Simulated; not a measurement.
Records of electronic-structure calculations.

**K2WBr6 (started from the K2PtCl6 type) (Fm-3m): Hubbard U and Hund's J by constrained RPA**

It takes space group Fm-3m (No. 225, cubic). The conventional cell has a = 10.542 Å, b = 10.542 Å, c = 10.542 Å, α = 90.00°, β = 90.00°, γ = 90.00°. Nearest to K lie 12 Br at 3.73 Å. W has 6 Br at 2.54 Å nearest. Nearest to Br lie 1 W at 2.54 Å and 4 K at 3.73 Å. Farther neighbours and most contacts between anions are not listed.

| Quantity | Value |
| --- | --- |
| method | DFT, PBE, plane waves, PAW (and 1 further level or step) |
| program | unnamed code |
| settings of one run | cutoff 420 eV, 4×4×4 k-mesh, smearing width 0.08 eV, default PAW, coordination {"W": "octahedral"}, magnetic state non-magnetic by constraint |
| cost | 3 runs, 3.6 min in all on 4 threads of Arm Neoverse V1, shared host (the runs of this entry) |
| notes | The structure was built from a prototype and need not be the compound’s stable phase. The structure was relaxed with PBE. The structure type comes from a generator and need not be one that this composition takes. Limits: no spin-orbit coupling. The bands cross the Fermi level under this constraint, which need not be the crystal’s state: magnetic order, correlation or a lattice distortion may open a gap. Spin-orbit coupling, which is strong for atoms this heavy, is left out. Coarse meshes can leave U off its limit, most where the target bands are metallic. |
| W t2g | U 3.04 eV, U′ 2.48 eV, J 0.24 eV, bare V 9.9 eV |
| W t2g + anion p | U 4.49 eV, U′ 3.69 eV, J 0.38 eV, bare V 12.6 eV |
| method | constrained RPA on non-magnetic PBE, 2×2×2 mesh, static; search for lower states off |

For W t2g, screening cuts the on-site interaction from 9.94 eV to 3.04 eV. U − 2J differs from U′ by +0.08 eV, so the Kanamori relation holds well.

[Runs of the session that timed out or met a known fault of the program may be left out.]

[Hosts, paths, dates, database ids (printed as entryN), source tags and the programs' standing remarks are cut or masked in the printed files.]
